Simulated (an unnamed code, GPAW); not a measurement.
**A 7-layer slab of Ag(111): work function by functional and basis**

Wanted: work functions and dipole of a 7-layer slab of Ag(111), with the cost of each level.

Program: GPAW 26.7.0 and the unnamed code. Level of theory: unnamed-code plane waves; slab in vacuum with a dipole correction, relaxation, in the first sound run; inputs show where later runs differ. Results are calculated unless marked as measured.

## Step 1: Starting point

The cell holds 7 atoms: 7 Ag. Its edges and angles: a = 2.892 Å, b = 2.892 Å, c = 28.168 Å, α = 90.0°, β = 90.0°, γ = 60.0°. Vacuum lies along c.

## Step 2: Relaxation

The atoms are relaxed first, since the surface dipole, and with it the work function, follows the positions of the outer layers. The lowest 3 atoms are held at bulk positions and keep their forces.

Contents of input.yaml:

```yaml
crystal:
  lattice:
    - [2.8920667351, 0.0, 0.0]
    - [1.4460333675, 2.504603262, 0.0]
    - [0.0, 0.0, 28.1681756059]
  atoms:
    - { symbol: Ag, position: [0.0, 0.0, 0.2485073971] }
    - { symbol: Ag, position: [0.3333333333, 0.3333333333, 0.3323382647] }
    - { symbol: Ag, position: [0.6666666667, 0.6666666667, 0.4161691324] }
    - { symbol: Ag, position: [0.0, 0.0, 0.5] }
    - { symbol: Ag, position: [0.3333333333, 0.3333333333, 0.5838308676] }
    - { symbol: Ag, position: [0.6666666667, 0.6666666667, 0.6676617353] }
    - { symbol: Ag, position: [0.0, 0.0, 0.7514926029] }
kpoints:
  mp_grid: { grid: [12, 12, 1] }
hamiltonian:
  xc: pbe
scf:
  occupations: { method: fermi_dirac, width: 0.1 }
efield:
  axis: 3
  dipole_correction: true
  ramp_width: 0.05
relax:
  f_tol: 0.02
  max_steps: 60
  constraints: [{ sites: [0, 1, 2] }]
output:
  write_potential: true
  write_density: true
  volumetric_format: npy
```

Started as:

```console
$ dft run input.yaml --threads 4 --pin off --max-ram 8192MiB --backend cpu --events-out ev --progress --plain --runs-dir out
```

Numbers of over 12 decimals in the logs are rounded to 6 here.

What it wrote:

```text
Engine: dft, x86_64-unknown-linux-gnu
Pseudopotentials: kind: paw
Pseudopotential: Ag, paw, valence charge 19, recommended cutoff 420 eV (normal), Ag.paw
Functional definition: PBE
  parameter kappa = 0.804
  parameter beta = 0.066725
  exchange = pbe_x(kappa = kappa, mu = beta*pi^2/3)
  correlation = pbe_c(beta = beta)
Crystal: 7 atoms, lattice volume = 204.036 Å³
Basis set: ecut = 420 eV, 3959 PW (Γ), exchange–correlation on 40×40×384 points (8 copies of the dense FFT grid, shifted against one another)
Bands: 80, of which v1, the nominal top of the filled ones, is band 67 counted from 1 (66 counted from 0)
Symmetry: 6 space group operations
k-points: 19 of 144 (time reversal used)
Non-local potential: Ag, projectors of the file, l = 0: 3, l = 1: 2, l = 2: 2, l = 3: 1
PAW form: soft (Blöchl's): semilocal exchange-correlation on the pseudo side does not see the compensation charge
PAW one-centre angular grid: Ag, 590 points (default); XC on 64 Gauss nodes
Initial density: superposition of atomic densities (neutral atoms: chi_scale 0, normalization atom), corrected by the library's trained network
Initial wavefunctions: pseudopotential atomic-orbital guess
Functional: x = pbe(κ = 0.804, μ = 0.219515), c = pbe(β = 0.066725)
SCF iter   1: F=—  HF=-53133.168739 eV  |F-HF|=—  |Δ(HF+E_count)|=         —  Δρ=1.17e-3  dr2=3.29e-2  ethr=1.77e-3  p=0.000 e·Å  D=4.83e-13 V/Å  ΔV_dip=-0.00 eV  dr2_dipole=1.28e-8  V_vac-E_F(+/−)=4.45/4.45 eV  ⟨swp⟩=6.5  Hψ=5720  notcnv=0  defer=37
efield: sawtooth ramp at fractional position 0.9750 (placed from the atoms, in the widest stretch of the axis that holds none; the zero of the levels goes with the place), width 0.0500; the density the first Hamiltonian is built on has a dipole p = 0.000 e·Å; the dipole correction subtracts the counter field D = 4.83e-13 V/Å, which shifts the + side's vacuum level by -0.00 eV against the − side's; the planar-averaged density in the ramp window peaks in size at 6.2e-5 e/Å³
preconditioner: auto → LDOS  [metal: Δε(μ)=0.077 eV  Ē_g=9.939 eV  σ=0.100 eV  W_gap=0.19  n_scr=40 (ndim 8)  ℏωp=22.8 eV  f_vac=0.391  D(μ)=2.09/eV (n_scr^D=12)  β→1.0]
SCF iter   2: F=—  HF=-53133.173135 eV  |F-HF|=—  |Δ(HF+E_count)|=   4.40e-3  Δρ=7.78e-4  dr2=1.33e-3  ethr=2.47e-5  p=-0.000 e·Å  D=-1.10e-6 V/Å  ΔV_dip=0.00 eV  dr2_dipole=1.16e-8  V_vac-E_F(+/−)=4.49/4.49 eV  ⟨swp⟩=2.5  Hψ=2986  notcnv=0  defer=56
SCF iter   3: F=—  HF=-53133.173282 eV  |F-HF|=—  |Δ(HF+E_count)|=   1.48e-4  Δρ=7.12e-4  dr2=9.38e-4  ethr=9.98e-7  p=-0.000 e·Å  D=-3.36e-7 V/Å  ΔV_dip=0.00 eV  dr2_dipole=1.22e-9  V_vac-E_F(+/−)=4.49/4.49 eV  ⟨swp⟩=2.3  Hψ=2894  notcnv=0  defer=56
SCF iter   4: F=—  HF=-53133.173042 eV  |F-HF|=—  |Δ(HF+E_count)|=   2.41e-4  Δρ=1.31e-4  dr2=4.71e-5  ethr=7.06e-7  p=-0.000 e·Å  D=-7.48e-7 V/Å  ΔV_dip=0.00 eV  dr2_dipole=6.28e-10  V_vac-E_F(+/−)=4.49/4.49 eV  ⟨swp⟩=2.1  Hψ=2146  notcnv=0  defer=56
iter 5 did not close the SCF: its close was put off for the readings that it lacked (scf_convergence_deferred on its scf_iter line)
SCF iter   5: F=-53133.173030 eV  HF=-53133.173033 eV  |F-HF|=2.37e-6  |Δ(HF+E_count)|=   8.91e-6  Δρ=3.89e-5  dr2=2.93e-6  ethr=3.54e-8  p=-0.000 e·Å  D=-3.01e-7 V/Å  ΔV_dip=0.00 eV  dr2_dipole=4.95e-11  V_vac-E_F(+/−)=4.49/4.49 eV  ⟨swp⟩=2.0  Hψ=2323  notcnv=0  defer=56
SCF iter   6: F=-53133.173032 eV  HF=-53133.173032 eV  |F-HF|=2.86e-8  |Δ(HF+E_count)|=   5.14e-7  Δρ=6.79e-6  dr2=1.12e-7  ethr=2.20e-9  p=-0.000 e·Å  D=-2.77e-7 V/Å  ΔV_dip=0.00 eV  dr2_dipole=3.23e-13  V_vac-E_F(+/−)=4.49/4.49 eV  ⟨swp⟩=8.5  Hψ=11574  notcnv=0
SCF 1 converged in 6 iterations: F = -53133.173032 eV  dr2 = 1.12e-7
  greatest PAW one-centre occupation: 1.000 electrons in one spin orbital (limit 2), on the Ag atom at site 2 (counted from 0), in its partial waves of l = 0
relax step   1: F+E_penalty+E_count = -53133.17303212 eV  Δ(F+E_penalty+E_count) = +0.000e0 eV  max|allowed force component| = 1.691e-1 eV/Å  Δτ_max = 0.0000 Å  (6 SCF iters, dr2 threshold 1.00e-5 eV, accepted)
Initial density: handed on by an earlier stage of this run
Initial wavefunctions: those handed on with the density
iter 1 solved again at ethr=3.88e-5 eV; its pass at ethr=3.10e-3 eV (dr2=5.16e-2 eV) is discarded
SCF iter   1: F=—  HF=-53133.205022 eV  |F-HF|=—  |Δ(HF+E_count)|=         —  Δρ=4.82e-3  dr2=4.63e-2  ethr=3.88e-5  p=-0.000 e·Å  D=-1.45e-6 V/Å  ΔV_dip=0.00 eV  dr2_dipole=2.41e-5  V_vac-E_F(+/−)=4.49/4.49 eV  ⟨swp⟩=1.9  Hψ=5916  notcnv=0  defer=81
efield: sawtooth ramp at fractional position 0.9750 (handed on by an earlier solve), width 0.0500; the density the first Hamiltonian is built on has a dipole p = -0.000 e·Å; the dipole correction subtracts the counter field D = -1.45e-6 V/Å, which shifts the + side's vacuum level by +0.00 eV against the − side's; the planar-averaged density in the ramp window peaks in size at 6.9e-6 e/Å³
preconditioner: auto → LDOS  [metal: Δε(μ)=0.121 eV  Ē_g=9.842 eV  σ=0.100 eV  W_gap=0.29  n_scr=40 (ndim 8)  ℏωp=22.8 eV  f_vac=0.384  D(μ)=2.11/eV (n_scr^D=12)  β→1.0]
SCF iter   2: F=—  HF=-53133.200615 eV  |F-HF|=—  |Δ(HF+E_count)|=   4.41e-3  Δρ=3.84e-3  dr2=6.14e-2  ethr=3.48e-5  p=0.002 e·Å  D=1.71e-3 V/Å  ΔV_dip=-0.05 eV  dr2_dipole=1.55e-2  V_vac-E_F(+/−)=4.44/4.49 eV  ⟨swp⟩=2.0  Hψ=2715  notcnv=0  defer=81
SCF iter   3: F=—  HF=-53133.189090 eV  |F-HF|=—  |Δ(HF+E_count)|=   1.15e-2  Δρ=5.56e-4  dr2=1.45e-3  ethr=3.48e-5  p=-0.001 e·Å  D=-1.08e-3 V/Å  ΔV_dip=0.03 eV  dr2_dipole=4.70e-4  V_vac-E_F(+/−)=4.52/4.49 eV  ⟨swp⟩=2.0  Hψ=2323  notcnv=0  defer=81
SCF iter   4: F=—  HF=-53133.189469 eV  |F-HF|=—  |Δ(HF+E_count)|=   3.80e-4  Δρ=6.36e-4  dr2=9.12e-4  ethr=1.09e-6  p=-0.001 e·Å  D=-1.02e-3 V/Å  ΔV_dip=0.03 eV  dr2_dipole=2.09e-8  V_vac-E_F(+/−)=4.52/4.49 eV  ⟨swp⟩=2.3  Hψ=2759  notcnv=0  defer=81
SCF iter   5: F=—  HF=-53133.189246 eV  |F-HF|=—  |Δ(HF+E_count)|=   2.24e-4  Δρ=5.11e-5  dr2=8.48e-6  ethr=6.86e-7  p=-0.002 e·Å  D=-1.40e-3 V/Å  ΔV_dip=0.04 eV  dr2_dipole=3.85e-12  V_vac-E_F(+/−)=4.53/4.49 eV  ⟨swp⟩=2.1  Hψ=2597  notcnv=0  defer=81
SCF iter   6: F=-53133.189247 eV  HF=-53133.189247 eV  |F-HF|=1.97e-7  |Δ(HF+E_count)|=   1.38e-6  Δρ=2.26e-5  dr2=9.80e-7  ethr=1.34e-9  p=-0.002 e·Å  D=-1.41e-3 V/Å  ΔV_dip=0.04 eV  dr2_dipole=3.74e-8  V_vac-E_F(+/−)=4.53/4.49 eV  ⟨swp⟩=10.9  Hψ=11290  notcnv=0
SCF 2 converged in 6 iterations: F = -53133.189247 eV  dr2 = 9.80e-7
relax step   2: F+E_penalty+E_count = -53133.18924685 eV  Δ(F+E_penalty+E_count) = -1.621e-2 eV  max|allowed force component| = 3.666e-2 eV/Å  Δτ_max = 0.1903 Å  (6 SCF iters, dr2 threshold 1.79e-6 eV, accepted)
SCF iter   1: F=—  HF=-53133.190502 eV  |F-HF|=—  |Δ(HF+E_count)|=         —  Δρ=1.06e-3  dr2=3.02e-3  ethr=1.52e-5  p=-0.002 e·Å  D=-1.41e-3 V/Å  ΔV_dip=0.04 eV  dr2_dipole=7.99e-4  V_vac-E_F(+/−)=4.53/4.49 eV  ⟨swp⟩=3.8  Hψ=3161  notcnv=0  defer=82
efield: sawtooth ramp at fractional position 0.9750 (handed on by an earlier solve), width 0.0500; the density the first Hamiltonian is built on has a dipole p = -0.002 e·Å; the dipole correction subtracts the counter field D = -1.41e-3 V/Å, which shifts the + side's vacuum level by +0.04 eV against the − side's; the planar-averaged density in the ramp window peaks in size at 5.9e-6 e/Å³
preconditioner: auto → LDOS  [metal: Δε(μ)=0.118 eV  Ē_g=9.843 eV  σ=0.100 eV  W_gap=0.29  n_scr=40 (ndim 8)  ℏωp=22.8 eV  f_vac=0.383  D(μ)=2.11/eV (n_scr^D=12)  β→1.0]
SCF iter   2: F=—  HF=-53133.190196 eV  |F-HF|=—  |Δ(HF+E_count)|=   3.06e-4  Δρ=8.66e-4  dr2=3.92e-3  ethr=2.27e-6  p=-0.001 e·Å  D=-7.08e-4 V/Å  ΔV_dip=0.02 eV  dr2_dipole=2.28e-3  V_vac-E_F(+/−)=4.51/4.49 eV  ⟨swp⟩=2.1  Hψ=2848  notcnv=0  defer=82
SCF iter   3: F=—  HF=-53133.189629 eV  |F-HF|=—  |Δ(HF+E_count)|=   5.68e-4  Δρ=1.15e-4  dr2=1.88e-4  ethr=2.27e-6  p=-0.001 e·Å  D=-1.24e-3 V/Å  ΔV_dip=0.04 eV  dr2_dipole=1.44e-4  V_vac-E_F(+/−)=4.52/4.49 eV  ⟨swp⟩=2.0  Hψ=2147  notcnv=0  defer=82
SCF iter   4: F=—  HF=-53133.189630 eV  |F-HF|=—  |Δ(HF+E_count)|=   1.54e-6  Δρ=1.45e-4  dr2=4.72e-5  ethr=1.41e-7  p=-0.001 e·Å  D=-1.19e-3 V/Å  ΔV_dip=0.03 eV  dr2_dipole=5.30e-6  V_vac-E_F(+/−)=4.52/4.49 eV  ⟨swp⟩=2.0  Hψ=2246  notcnv=0  defer=82
SCF iter   5: F=—  HF=-53133.189849 eV  |F-HF|=—  |Δ(HF+E_count)|=   2.19e-4  Δρ=2.57e-5  dr2=1.38e-6  ethr=3.55e-8  p=-0.001 e·Å  D=-1.29e-3 V/Å  ΔV_dip=0.04 eV  dr2_dipole=1.38e-8  V_vac-E_F(+/−)=4.52/4.49 eV  ⟨swp⟩=2.1  Hψ=2365  notcnv=0  defer=82
SCF iter   6: F=-53133.189849 eV  HF=-53133.189849 eV  |F-HF|=5.70e-8  |Δ(HF+E_count)|=   2.63e-7  Δρ=3.83e-6  dr2=7.32e-8  ethr=7.52e-11  p=-0.001 e·Å  D=-1.28e-3 V/Å  ΔV_dip=0.04 eV  dr2_dipole=3.05e-8  V_vac-E_F(+/−)=4.52/4.49 eV  ⟨swp⟩=8.3  Hψ=11244  notcnv=0
SCF 3 converged in 6 iterations: F = -53133.189849 eV  dr2 = 7.32e-8
relax step   3: F+E_penalty+E_count = -53133.18984854 eV  Δ(F+E_penalty+E_count) = -6.017e-4 eV  max|allowed force component| = 5.397e-3 eV/Å  Δτ_max = 0.0324 Å  (6 SCF iters, accepted)
NSCF: frozen V_eff on 19 k-points
the band table was solved once a step of the walk had ended and its energy, with any forces and stress, was formed, with the checks that follow a solve (7650 applications of the Hamiltonian). They found nothing against the state; the energy, forces and stress were not computed again (output.eigenvalues in the input reference)
WARN: The output density's exchange-correlation potential varies sharply where the density is thin. Do not read a vacuum level from v_tot or v_xc, or from such a field of the output density. On a cell that repeats whose density bears no net charge and no dipole along the vacuum's axis use v_es (v_loc + v_h of the components); under efield.dipole_correction with no amplitude use v_es + v_field, which holds any externa [...]
SCF converged after 6 iterations
Free energy (F): -53133.189849 eV
Harris-Foulkes:  -53133.189849 eV  (|F-HF|=5.70e-8)
Internal energy: -53133.119899 eV  (E = F + TS)
E sigma→0 (E₀):  -53133.154874 eV
Entropy (-TS):   -0.069950 eV (-9.993 meV/atom)
Fermi energy:    8.289833 eV
Dipole field:    D = -0.001046 V/Å  (p = -0.001179 e·Å, saw-weighted, corrected)
Work function:   Φ+ = 4.5206 eV   Φ− = 4.4912 eV
Levels:          The Fermi level and band energies are counted from a zero that moves with the ramp; work functions are not
--- Per-component energies (eV) ---
  E_band       = -2826.362849
  E_kinetic    = 3691.046168
  E_local      = -188694.329323  (includes V_loc(G=0)·N_el)
  E_nonlocal   = 560.599146
  E_hartree    = 93070.584408
  E_xc         = -1293.043233
  E_vxc        = -1642.772156  (∫ρ·V_xc dr)
  E_paw        = -27314.904195  (= ΣΔE_a)
  E_vpaw       = -2882.134572  (= ΣTr[D̂ρ^β])
  E_aug_tail   = 0.002290  (compensation charges beyond the density's cutoff)
  E_efield     = 0.000001  (sawtooth field / dipole correction)
  E_vefield    = 0.010586  (∫n·V_field dr)
  E_ewald      = 66846.924838
  E_smearing   = -0.069950  (= −TS)
  E_closure    = 0.000000  (closes the sum)
  Σ components = -53133.189849   (vs F -53133.189849, Δ=0.00e0)
--- Forces (eV/Å), atoms counted from 1 ---
  atom   1  Ag    -0.00000000    -0.00000000    -0.16535674
  atom   2  Ag    -0.00000000     0.00000000     0.03520024
  atom   3  Ag     0.00000000     0.00000000     0.13396014
  atom   4  Ag     0.00000000     0.00000000    -0.00539730
  atom   5  Ag     0.00000000     0.00000000     0.00124150
  atom   6  Ag    -0.00000000     0.00000000    -0.00220423
  atom   7  Ag    -0.00000000    -0.00000000     0.00237574
  max |Σ_I F_I| component: 1.81e-4 eV/Å
--- Band table (eV; the first three rows and the last of 19) ---
  k-point 0: bands = [... 63 lower, 5.0571, 5.2312, 5.2312, 5.3342, 5.3342, 6.3019, 7.8595, 8.3408, ... 9 higher]
  k-point 1: bands = [... 63 lower, 5.0586, 5.1375, 5.2357, 5.3416, 5.6617, 6.7533, 8.1853, 8.7669, ... 9 higher]
  k-point 2: bands = [... 63 lower, 5.0586, 5.2456, 5.3594, 5.4476, 6.3284, 7.5382, 8.9594, 9.8008, ... 9 higher]
  k-point 18: bands = [... 63 lower, 11.6160, 11.6559, 11.6616, 11.8485, 12.0271, 12.0524, 12.5042, 12.5238, ... 9 higher]
--- Relaxed structure (3 steps of the walk, 3 accepted, 0 SCFs on fresh bases) ---
  F+E_penalty+E_count = -53133.18984854 eV   max|allowed force component| = 5.397e-3 eV/Å
  atoms:
    - { symbol: Ag, position: [0.0, 0.0, 0.248507] }
    - { symbol: Ag, position: [0.333333, 0.333333, 0.3323382647] }
    - { symbol: Ag, position: [0.666667, 0.666667, 0.416169] }
    - { symbol: Ag, position: [0, 1.4475222883263209e-18, 0.502008] }
    - { symbol: Ag, position: [0.333333, 0.333333, 0.587719] }
    - { symbol: Ag, position: [0.666667, 0.666667, 0.673082] }
    - { symbol: Ag, position: [0, 5.4741923759599515e-18, 0.759086] }
```

Elapsed: 17 s, on 4 threads of AMD EPYC 7B13 (Zen 3), shared host; peak memory 0.8 GiB.

Step by step:

```
step  energy less that of the first step (eV)  largest force component (eV/Å)
   1                                   0.0000                          0.1691
   2                                  -0.0162                          0.0367
   3                                  -0.0168                          0.0054
```

The run keeps the 6 symmetry operations that it works with, so distortions that break them were not tested.

The atoms that moved most (Å):

```
atom     dx     dy     dz  length
 Ag7  0.000  0.000  0.214   0.214
 Ag6  0.000  0.000  0.153   0.153
 Ag5  0.000  0.000  0.110   0.110
 Ag4  0.000  0.000  0.057   0.057
```

Final coordinates:

```cif
data_structure
_symmetry_space_group_name_H-M 'P 1'
_symmetry_Int_Tables_number 1
_cell_length_a 2.8921
_cell_length_b 2.8921
_cell_length_c 28.1682
_cell_angle_alpha 90.000
_cell_angle_beta 90.000
_cell_angle_gamma 60.000
_cell_volume 204.04
loop_
_atom_site_label
_atom_site_type_symbol
_atom_site_fract_x
_atom_site_fract_y
_atom_site_fract_z
_atom_site_occupancy
Ag1 Ag 0.00000 0.00000 0.24851 1
Ag2 Ag 0.33333 0.33333 0.33234 1
Ag3 Ag 0.66667 0.66667 0.41617 1
Ag4 Ag 0.00000 0.00000 0.50201 1
Ag5 Ag 0.33333 0.33333 0.58772 1
Ag6 Ag 0.66667 0.66667 0.67308 1
Ag7 Ag 0.00000 0.00000 0.75909 1
```

This step gave:

* free energy: -53133.1898 eV
* smearing term TS: 0.06995 eV
* symmetry operations: 6
* upper work function: 4.521 eV
* lower work function: 4.491 eV
* dipole along the normal: -0.001179 e·Å
* dipole field: -0.001046 V/Å
* vacuum level above: 12.81 eV
* vacuum level below: 12.78 eV

The electrostatic potential energy of an electron (with the applied field's), less the Fermi level, planar mean oscillates, so the rows of the table below give means over windows of 2.35 Å about each position, cut where the curve ends. Its maxima inside the range that stand out by 2 % of the span (Å: eV): 8.2: 0.733, 10.6: 0.818, 12.9: 1.12, 15.4: 1.06, 17.8: 1.06, 20.2: 1.03. Its minima: 7.0: -12.4, 9.4: -12.6, 11.7: -12.5, 14.1: -12.5, 16.6: -12.5, 18.9: -12.6, 21.4: -12.4.

The electrostatic potential energy of an electron (with the applied field's), less the Fermi level, planar mean by z; means over each step:

```
z (Å)  electrostatic potential energy of an electron (with the applied field's), less the Fermi level, planar mean (eV)
 1.18                                                                                                              4.49
 3.53                                                                                                              4.47
 5.88                                                                                                             -1.30
 8.23                                                                                                             -5.96
10.58                                                                                                             -5.94
12.93                                                                                                             -5.54
15.28                                                                                                             -5.56
17.63                                                                                                             -5.64
19.98                                                                                                             -5.56
22.33                                                                                                             -2.52
24.68                                                                                                              4.49
27.03                                                                                                              4.52
```

The valence density, planar mean oscillates, so the rows of the table below give means over windows of 2.35 Å about each position, cut where the curve ends. Its maxima inside the range that stand out by 2 % of the span (Å: e/Å³): 7.0: 2.60, 9.4: 2.61, 11.7: 2.62, 14.1: 2.59, 16.6: 2.62, 18.9: 2.61, 21.4: 2.61. Its minima: 8.2: 0.191, 10.6: 0.193, 12.9: 0.177, 15.4: 0.180, 17.8: 0.181, 20.1: 0.177.

Table of valence density, planar mean by z; means over each step:

z (Å), valence density, planar mean (e/Å³) and a bar:
```
     1.18       0.00 
     3.53       0.00 
     5.88       0.61 #################
     8.23       1.10 ##############################
    10.58       1.10 ##############################
    12.93       1.04 ############################
    15.28       1.05 ############################
    17.63       1.06 #############################
    19.98       1.05 ############################
    22.33       0.80 ######################
    24.68       0.00 
    27.03       0.00
```

The relaxation lowered the energy of the cell by 0.0168 eV.

(Part 1 of 3 ends here.)

[Logs are printed without paths, hosts, clocks, repeated set-up lines and the standing remarks that a program may print on its own settings, such as how far it seeks lower states.]

[Hosts, paths, dates, database ids (printed as entryN), source tags and the programs' standing remarks are cut or masked in the printed files.]
